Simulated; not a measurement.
## Simulated STM of Hf(0001)-(2x2)-Cu surface alloy

Wanted: filled- and empty-state images of Hf(0001)-(2x2)-Cu surface alloy.

Main program and level: unnamed code; plane-wave DFT, PBE, built-in PAW, in the first sound run; inputs show where later runs differ.

This is a report of a sequence of runs, with most program output left out.

## (1) The starting structure

The cell holds 16 atoms: 15 Hf and 1 Cu. Its edges and angles: a = 6.400 Å, b = 6.400 Å, c = 24.894 Å, α = 90.0°, β = 90.0°, γ = 60.0°. Vacuum lies along c.

## (2) Relaxing the slab

The structure is relaxed first, because levels and dipoles at a surface follow the positions of the outer atoms.

Input file input.yaml:

```yaml
crystal:
  lattice:
    - [6.4, 0.0, 0.0]
    - [3.2, 5.5425625842, 0.0]
    - [0.0, 0.0, 24.8936]
  atoms:
    - { symbol: Hf, position: [0.33333333, 0.33333333, 0.3414532249] }
    - { symbol: Hf, position: [0.33333333, 0.83333333, 0.3414532249] }
    - { symbol: Hf, position: [0.83333333, 0.33333333, 0.3414532249] }
    - { symbol: Hf, position: [0.83333333, 0.83333333, 0.3414532249] }
    - { symbol: Hf, position: [0.0, 0.0, 0.4431339782] }
    - { symbol: Hf, position: [0.0, 0.5, 0.4431339782] }
    - { symbol: Hf, position: [0.5, 0.0, 0.4431339782] }
    - { symbol: Hf, position: [0.5, 0.5, 0.4431339782] }
    - { symbol: Hf, position: [0.33333333, 0.33333333, 0.5448147315] }
    - { symbol: Hf, position: [0.33333333, 0.83333333, 0.5448147315] }
    - { symbol: Hf, position: [0.83333333, 0.33333333, 0.5448147315] }
    - { symbol: Hf, position: [0.83333333, 0.83333333, 0.5448147315] }
    - { symbol: Hf, position: [0.0, 0.0, 0.6464954848] }
    - { symbol: Hf, position: [0.0, 0.5, 0.6464954848] }
    - { symbol: Hf, position: [0.5, 0.0, 0.6464954848] }
    - { symbol: Cu, position: [0.5, 0.5, 0.6585467751] }
kpoints:
  mp_grid: { grid: [5, 5, 1] }
hamiltonian:
  xc: pbe
scf:
  occupations: { method: fermi_dirac, width: 0.1 }
  convergence: { dr2_threshold: 1.0e-08 }
efield:
  axis: 3
  dipole_correction: true
  ramp_position: 0.97
  ramp_width: 0.06
relax:
  f_tol: 0.015
  max_steps: 90
  constraints: [{ sites: [0, 1, 2, 3, 4, 5, 6, 7] }]
output:
  write_potential: true
  write_density: true
  volumetric_format: npy
```

Launch:

```sh
$ dft run input.yaml --threads 4 --pin off --max-ram 12288MiB --backend cpu --events-out ev --progress --plain --runs-dir out
```

It took 5 min on 4 threads of Arm Neoverse V1, shared host; peak memory 4.3 GiB; 20 min of CPU time.

Step by step:

```tsv
step	energy less that of the first step (eV)	largest force component (eV/Å)
1	0.0000	1.0166
2	-0.4253	0.8847
3	-0.5800	0.4176
4	-0.6116	0.1318
5	-0.6146	0.0131
```

The run keeps the 6 symmetry operations that it works with, so distortions that break them were not tested.

The atoms that moved most (Å):

```tsv
atom	dx	dy	dz	length
Cu16	0.000	0.000	-0.558	0.558
Hf13	-0.033	-0.019	-0.092	0.099
Hf14	0.000	0.038	-0.092	0.099
Hf15	0.033	-0.019	-0.092	0.099
Hf9	0.011	0.006	0.096	0.097
Hf10	0.000	-0.013	0.096	0.097
Hf11	-0.011	0.006	0.096	0.097
Hf12	0.000	0.000	0.026	0.026
```

Numbers from this step:

```
energy at zero smearing        : -242437.6032 eV
work function, upper face      : 3.940 eV
work function, lower face      : 4.382 eV
dipole along the normal        : 0.08662 e·Å
step between the vacuum levels : -0.4419 eV
```

The relaxation took 5 steps and lowered the energy by 0.61 eV; the largest force on the free atoms ends at 0.013 eV/Å.

The work function of the upper face is 3.94 eV.

## (3) Band densities for the images

This step: plane-wave DFT, PBE, built-in PAW; Tersoff-Hamann images.

In the Tersoff-Hamann model the current follows the density of the states between the Fermi level and the bias, at the tip's place. That density is a faint tail, so the mesh is dense, empty bands are added and converged tightly, and narrow windows give the spectrum.

Input file input.yaml:

```yaml
crystal:
  lattice:
    - [6.4, 0.0, 0.0]
    - [3.2, 5.5425625842, 0.0]
    - [0.0, 0.0, 24.8936]
  atoms:
    - { symbol: Hf, position: [0.3333333333, 0.3333333333, 0.3414532249] }
    - { symbol: Hf, position: [0.3333333333, 0.8333333333, 0.3414532249] }
    - { symbol: Hf, position: [0.8333333333, 0.3333333333, 0.3414532249] }
    - { symbol: Hf, position: [0.8333333333, 0.8333333333, 0.3414532249] }
    - { symbol: Hf, position: [0.0, 0.0, 0.4431339782] }
    - { symbol: Hf, position: [0.0, 0.5, 0.4431339782] }
    - { symbol: Hf, position: [0.5, 0.0, 0.4431339782] }
    - { symbol: Hf, position: [0.5, 0.5, 0.4431339782] }
    - { symbol: Hf, position: [0.3344735716, 0.3344735716, 0.5486613154] }
    - { symbol: Hf, position: [0.3344735716, 0.8310528568, 0.5486613154] }
    - { symbol: Hf, position: [0.8310528568, 0.3344735716, 0.5486613154] }
    - { symbol: Hf, position: [0.8333333333, 0.8333333333, 0.5458633563] }
    - { symbol: Hf, position: [-0.0033858099, -0.0033858099, 0.6428003142] }
    - { symbol: Hf, position: [-0.0033858099, 0.5067716198, 0.6428003142] }
    - { symbol: Hf, position: [0.5067716198, -0.0033858099, 0.6428003142] }
    - { symbol: Cu, position: [0.5, 0.5, 0.6361162386] }
kpoints:
  mp_grid: { grid: [12, 12, 1] }
hamiltonian:
  xc: pbe
scf:
  occupations: { method: fermi_dirac, width: 0.05 }
  convergence: { dr2_threshold: 1.0e-09 }
  n_extra_bands: 31
efield:
  axis: 3
  dipole_correction: true
  ramp_position: 0.97
  ramp_width: 0.06
output:
  band_densities:
    - { e_range: [-0.05, 0] }
    - { e_range: [-0.4, 0] }
    - { e_range: [-1.2, 0] }
    - { e_range: [0, 0.05] }
    - { e_range: [0, 0.4] }
    - { e_range: [0, 1.2] }
    - { e_range: [-2.0, -1.8] }
    - { e_range: [-1.8, -1.6] }
    - { e_range: [-1.6, -1.4] }
    - { e_range: [-1.4, -1.2] }
    - { e_range: [-1.2, -1.0] }
    - { e_range: [-1.0, -0.8] }
    - { e_range: [-0.8, -0.6] }
    - { e_range: [-0.6, -0.4] }
    - { e_range: [-0.4, -0.2] }
    - { e_range: [-0.2, 0.0] }
    - { e_range: [0.0, 0.2] }
    - { e_range: [0.2, 0.4] }
    - { e_range: [0.4, 0.6] }
    - { e_range: [0.6, 0.8] }
    - { e_range: [0.8, 1.0] }
    - { e_range: [1.0, 1.2] }
    - { e_range: [1.2, 1.4] }
    - { e_range: [1.4, 1.6] }
    - { e_range: [1.6, 1.8] }
    - { e_range: [1.8, 2.0] }
  band_residual_tolerance: 0.0001
  dos: { projected: true, e_range: [-5, 4] }
  write_potential: true
  write_density: true
  volumetric_format: npy
```

It took 8.9 min on 4 threads; peak memory 6.7 GiB; 35 min of CPU time.

This step gave:

```
energy at zero smearing        : -242437.5937 eV
work function, upper face      : 3.907 eV
work function, lower face      : 4.414 eV
dipole along the normal        : 0.09940 e·Å
decay constant at -0.05 V      : 0.9579 Å⁻¹
decay constant at -0.4 V       : 1.048 Å⁻¹
decay constant at -1.2 V       : 1.095 Å⁻¹
decay constant at +0.05 V      : 0.9562 Å⁻¹
decay constant at +0.4 V       : 0.9539 Å⁻¹
decay constant at +1.2 V       : 0.9363 Å⁻¹
step between the vacuum levels : -0.5070 eV
```

Tip height over the top atom over a1 and a2. Constant current at the density 7.359e-05 e/Å^3, sample bias +0.4 V.

Ten even steps from '_' (4.25 Å) to '@' (4.63 Å):
```
####%%%%%%%%%%%%%%%%############%%%%%%########
##############################%%%%%%%%%%%%####
########**************########%%%%%%%%%%%%%%##
####********++++++++******######%%%%%%%%%%%%##
####****++++++======++++++****####%%%%%%%%%%%%
####****++======----======++****####%%%%%%%%%%
####**++++==----::::::----==++****####%%%%%%%%
####**++++==--::::....::::--==++****####%%%%##
####****++==--::..........::--==++****########
####****++==--::..________..::--==++**########
######**++==--::..__________..::--==++**######
######****++==--....________..::--==++**######
%%%%####**++==--::..________....::==++****####
%%%%%%%%##**++==--::....____....::--==++**##%%
%%%%%%%%%%##**++==--::........::::--==++**##%%
%%@@@@@@%%%%##**++==----::::::::--====++**##%%
%%@@@@@@@@%%%%##**++====----------==++++**##%%
%%@@@@@@@@@@%%%%##**++++============++****##%%
%%@@@@@@@@@@@@%%%%##****++++++++++++++****##%%
%%@@@@@@@@@@@@@@%%%%##********++++******####%%
%%%%@@@@@@@@@@@@%%%%######**************####%%
%%%%%%@@@@@@@@@@%%%%%%########################
##%%%%%%%%%%%%%%%%%%%%########################
```
Columns: a1 from 0 to 0.978; rows upwards: a2 from 0 to 0.978.

Tip height over the top atom over a1 and a2. Constant current at the density 1.058e-04 e/Å^3, sample bias -0.05 V.

Ten even steps from '0' (2.57 Å) to '9' (3.33 Å):
```
66788888887654321112345
45677888777654321001234
34566777776654321000123
23455666666554321000012
23344555555544322100001
22334444444444332110001
22333333333333333221111
23333333222233333322222
33333322222222333333333
44444332211112233444444
55554432211111233445555
66665543221111223455666
77776554321111223456677
88877665432211223456778
88888776543222223456778
89999877654322233456788
99999987765433233456788
99999998765543333456788
89999999876544333445678
89999999877654333345678
88999999887654333334567
78899999887654332233456
67888998887654322222346
```
Columns: a1 from 0 to 0.978; rows upwards: a2 from 0 to 0.978.

Tip height over the top atom over a1 and a2. Constant current at the density 2.501e-05 e/Å^3, sample bias -0.4 V.

Ten even steps from '_' (4.31 Å) to '@' (4.70 Å):
```
++++**######%%######**++++==================++
==++++******####******++++====================
======++++++******++++++======================
====================================++++======
======----------------------==========++======
====--------::::::::::::--------==============
====----::::::::::..::::::::------============
====----::::..............::::::----==========
====----::::....__________....::----==========
======----::....____________..::::----========
++++====--::::..______________..::----====++++
++++++====--::....____________..::::--==++++++
******++++==--::....__________..::::--==++****
######****++==--::....________....::--==++**##
##%%%%####**++==--::....______..::::--==****##
%%%%%%%%%%##**++==--::..........::::--==**####
%%@@@@@@@@%%##**++==--::::......::::--==**##%%
%%@@@@@@@@@@%%##**++==--::::::::::----==++**##
%%@@@@@@@@@@@@%%##**++==----::::::----==++**##
##%%@@@@@@@@@@%%##**++====------------==++**##
####%%@@@@@@@@%%%%##**++====--------======++**
**####%%@@@@@@%%%%##**++++================++++
++**####%%%%%%%%####**++++==================++
```
Columns: a1 from 0 to 0.978; rows upwards: a2 from 0 to 0.978.

Tip height over the top atom over a1 and a2. Constant current at the density 1.271e-03 e/Å^3, sample bias -1.2 V.

Ten even steps from '0' (2.77 Å) to '9' (3.17 Å):
```
66667777766667788888776
66666666666667789999887
76555555555566789999987
76554433344456788999998
87654332223345678999998
87654322112234567899998
87654321111123456788998
87654321000012345678888
77654321000001234567777
76654321000000123456677
66554321000000012345666
66654321000000001234566
66655321100000001234566
77765432100000001124566
77877643211000001123567
78888764321111111223567
88999876432222222233567
88999987643333333334567
78999998755444444444567
78999998765555555555566
77899998876656666665566
67788888776666777776666
66777887776667788887766
```
Columns: a1 from 0 to 0.978; rows upwards: a2 from 0 to 0.978.

Density over a1 and a2. Constant height 4.5 Å over the top atom, sample bias +0.05 V.

Values in units of 1e-5 e/Å³, 12 rows by 16 columns, each cell a mean:
```
1.4 1.5 1.5 1.6 1.6 1.6 1.5 1.5 1.4 1.3 1.3 1.3 1.3 1.3 1.3 1.4
1.3 1.3 1.4 1.4 1.4 1.4 1.4 1.4 1.3 1.3 1.3 1.3 1.3 1.3 1.3 1.3
1.3 1.3 1.2 1.2 1.2 1.2 1.2 1.2 1.2 1.2 1.3 1.3 1.3 1.3 1.3 1.3
1.3 1.2 1.2 1.2 1.1 1.1 1.1 1.1 1.1 1.1 1.2 1.2 1.3 1.3 1.3 1.3
1.3 1.3 1.2 1.2 1.1 1.0 1.0 1.0 1.0 1.1 1.1 1.2 1.2 1.3 1.3 1.3
1.4 1.4 1.3 1.2 1.1 1.1 1.0 1.0 1.0 1.0 1.1 1.1 1.2 1.3 1.4 1.4
1.5 1.5 1.4 1.4 1.2 1.1 1.1 1.0 1.0 1.0 1.0 1.1 1.2 1.3 1.4 1.5
1.6 1.7 1.6 1.5 1.4 1.3 1.2 1.1 1.0 1.0 1.0 1.1 1.2 1.3 1.5 1.6
1.7 1.8 1.8 1.7 1.6 1.5 1.3 1.2 1.1 1.1 1.1 1.1 1.2 1.3 1.5 1.6
1.7 1.8 1.9 1.9 1.8 1.6 1.5 1.3 1.2 1.2 1.2 1.2 1.2 1.3 1.5 1.6
1.6 1.7 1.8 1.9 1.8 1.7 1.6 1.4 1.3 1.3 1.2 1.2 1.2 1.3 1.4 1.5
1.5 1.6 1.7 1.7 1.7 1.7 1.6 1.5 1.4 1.3 1.3 1.3 1.3 1.3 1.3 1.4
```
Columns: a1 from 0 to 0.978; rows upwards: a2 from 0 to 0.978.

The local density of states 4 A over the top atom by energy, zero at the Fermi level; values in e/(Å³ eV):

```tsv
energy (eV)	mean over the cell	over Cu (atom 16)	over Hf (atom 13)
-1.90	5.7e-6	5.4e-6	6.1e-6
-1.70	1.9e-5	2.2e-5	1.9e-5
-1.50	8.0e-6	9.6e-6	7.1e-6
-1.30	9.8e-6	1.1e-5	9.2e-6
-1.10	5.1e-5	3.9e-5	5.7e-5
-0.90	1.1e-4	1.3e-4	1.1e-4
-0.70	1.2e-4	9.8e-5	1.3e-4
-0.50	9.5e-5	5.5e-5	1.0e-4
-0.30	9.4e-5	6.7e-5	9.4e-5
-0.10	2.7e-4	1.6e-4	2.9e-4
-0.03	3.3e-4	2.5e-4	3.6e-4
0.03	7.0e-4	4.7e-4	7.6e-4
0.10	5.3e-4	3.1e-4	5.9e-4
0.30	4.4e-4	2.6e-4	4.9e-4
0.50	3.9e-4	2.1e-4	4.3e-4
0.70	2.2e-4	1.4e-4	2.2e-4
0.90	2.0e-4	1.4e-4	2.0e-4
1.10	3.0e-4	2.2e-4	3.2e-4
1.30	2.3e-4	2.0e-4	2.4e-4
1.50	6.4e-4	2.2e-4	8.0e-4
1.70	5.1e-4	2.0e-4	6.4e-4
1.90	7.8e-4	1.2e-4	0.00108
```

States from -0.4 to 0 eV. Planar mean of the window's density against height over the top atom:

```tsv
height over the top atom (Å)	planar mean of the window's density (e/Å³)
1.50	0.00840
1.75	0.00576
2.00	0.00379
2.25	0.00242
2.50	0.00151
2.75	9.3e-4
3.00	5.6e-4
3.25	3.4e-4
3.50	2.0e-4
3.75	1.2e-4
4.00	7.2e-5
4.25	4.3e-5
4.50	2.5e-5
4.75	1.5e-5
5.00	8.5e-6
5.25	5.0e-6
5.50	2.9e-6
5.75	1.7e-6
6.00	9.6e-7
6.25	5.5e-7
6.50	3.2e-7
6.75	1.8e-7
7.00	1.1e-7
```

Projected DOS per atom over height of the atomic layer and energy from the Fermi level. Layers: Hf4 Hf4 Hf4 Hf3Cu from below.

Ten even steps from '_' (0.16 states/eV) to '@' (3.73 states/eV), each cell a mean:
```
::..::..
::--::..
::::--::
::::----
==----::
==::::--
==::::--
++::::--
--..::::
----::==
------::
::::....
......::
........
..::..++
......@@
__....--
__......
________
________
________
________
```
Columns: height of the atomic layer (Å) from 8.5 to 16.0 (not evenly spaced); rows upwards: energy from the Fermi level (eV) from -4.97 to 2.52.

Band density in the ca plane at fractional y = 0.500, with atoms of Hf and Cu within 0.2 Å of it.

Ten steps, logarithmic in the rise over the least value, from '0' (0.00 × 1e-2 Å⁻³) to '9' (2.04 × 1e-2 Å⁻³), each cell a mean:
```
45566554444545444443223566555443210000000000
45565544444444444443334565555432210000000000
45555444433333444444444444444432110000000000
44554454433233333334544433344332110000000000
34554454433233333334543333333322110000000000
34554433333333333444433333333322100000000000
34554433444444444554322234422221100000000000
34554433444455555555312368732221100000000000
34554433445455555555312479841221100000000000
34554433444444445555322346522221100000000000
34554333343343334454322233333221100000000000
34554444333233333344433333333322110000000000
44554454433233333234544333333332110000000000
44555444433233333334444444444432110000000000
45555544443444444443334455455432210000000000
45566554444544444443223565555433210000000000
45566554444555544443223566655443210000000000
```
Columns run along c (16.0 Å, from fractional 0.27 to 0.91 of the cell), rows up along a (6.4 Å). Atoms in or near the plane, at fractional coordinates: Hf at (0.44, 0.00), Hf at (0.44, 0.50), Hf at (0.64, 0.00), Cu at (0.64, 0.50).

Band density in the ca plane at fractional y = 0.500, with atoms of Hf and Cu within 0.2 Å of it.

Values in Å⁻³, 9 rows by 16 columns, each cell a mean:
```
0.01 0.03 0.03 0.03 0.03 0.02 0.02 0.01 0.02 0.04 0.02 0.00 0.00 0.00 0.00 0.00
0.02 0.03 0.03 0.01 0.02 0.02 0.02 0.02 0.02 0.02 0.01 0.00 0.00 0.00 0.00 0.00
0.02 0.04 0.03 0.01 0.01 0.01 0.02 0.02 0.01 0.01 0.01 0.00 0.00 0.00 0.00 0.00
0.01 0.03 0.03 0.02 0.03 0.02 0.04 0.03 0.01 0.04 0.01 0.00 0.00 0.00 0.00 0.00
0.01 0.03 0.03 0.03 0.03 0.03 0.05 0.03 0.03 0.18 0.01 0.00 0.00 0.00 0.00 0.00
0.02 0.03 0.03 0.02 0.02 0.02 0.03 0.03 0.01 0.01 0.01 0.00 0.00 0.00 0.00 0.00
0.02 0.04 0.02 0.01 0.01 0.01 0.01 0.02 0.01 0.01 0.01 0.00 0.00 0.00 0.00 0.00
0.02 0.03 0.03 0.02 0.02 0.02 0.02 0.01 0.02 0.02 0.01 0.00 0.00 0.00 0.00 0.00
0.01 0.03 0.03 0.03 0.03 0.03 0.02 0.01 0.02 0.04 0.02 0.00 0.00 0.00 0.00 0.00
```
Columns run along c (16.0 Å, from fractional 0.27 to 0.91 of the cell), rows up along a (6.4 Å). Atoms in or near the plane, at fractional coordinates: Hf at (0.44, 0.00), Hf at (0.44, 0.50), Hf at (0.64, 0.00), Cu at (0.64, 0.50).

Band density in the ca plane at fractional y = 0.500, with atoms of Hf and Cu within 0.2 Å of it.

Values in units of 1e-1 Å⁻³, 9 rows by 16 columns, each cell a mean:
```
0.3 0.6 0.7 0.8 1.1 0.8 0.7 1.0 1.1 1.2 0.7 0.1 0.0 0.0 0.0 0.0
0.3 0.7 0.6 0.5 0.7 0.6 0.6 0.7 0.6 0.5 0.3 0.1 0.0 0.0 0.0 0.0
0.3 0.8 0.6 0.5 0.6 0.5 0.6 0.6 0.3 0.3 0.2 0.1 0.0 0.0 0.0 0.0
0.3 0.6 0.7 0.7 1.0 0.7 0.9 0.7 0.4 1.5 0.2 0.1 0.0 0.0 0.0 0.0
0.3 0.6 0.7 0.9 1.1 1.0 1.1 0.8 1.2 7.0 0.3 0.1 0.0 0.0 0.0 0.0
0.3 0.6 0.7 0.6 0.9 0.6 0.8 0.7 0.3 0.6 0.2 0.1 0.0 0.0 0.0 0.0
0.3 0.8 0.6 0.5 0.6 0.5 0.6 0.6 0.3 0.3 0.2 0.1 0.0 0.0 0.0 0.0
0.3 0.7 0.7 0.6 0.8 0.6 0.6 0.8 0.7 0.7 0.4 0.1 0.0 0.0 0.0 0.0
0.3 0.6 0.7 0.9 1.1 0.8 0.7 1.0 1.2 1.3 0.8 0.1 0.0 0.0 0.0 0.0
```
Columns run along c (16.0 Å, from fractional 0.27 to 0.91 of the cell), rows up along a (6.4 Å). Atoms in or near the plane, at fractional coordinates: Hf at (0.44, 0.00), Hf at (0.44, 0.50), Hf at (0.64, 0.00), Cu at (0.64, 0.50).

By hand: a state at energy E under a flat barrier decays with κ = 0.512 √(barrier in eV) Å⁻¹. For the window at +0.05 V the mean barrier is 3.91 − (+0.03) = 3.88 eV, so κ = 1.01 Å⁻¹ for states at the zone centre; the fit gives 0.96 Å⁻¹. It is smaller, as where the barrier has not reached its full height so near the surface.

Over the biases and setpoints the corrugation runs from 0.21 to 0.76 Å.

[end of part 1 of 2]

[Logs are printed without paths, hosts, clocks, repeated set-up lines and the standing remarks that a program may print on its own settings, such as how far it seeks lower states.]

[Hosts, paths, dates, database ids (printed as entryN), source tags and the programs' standing remarks are cut or masked in the printed files.]
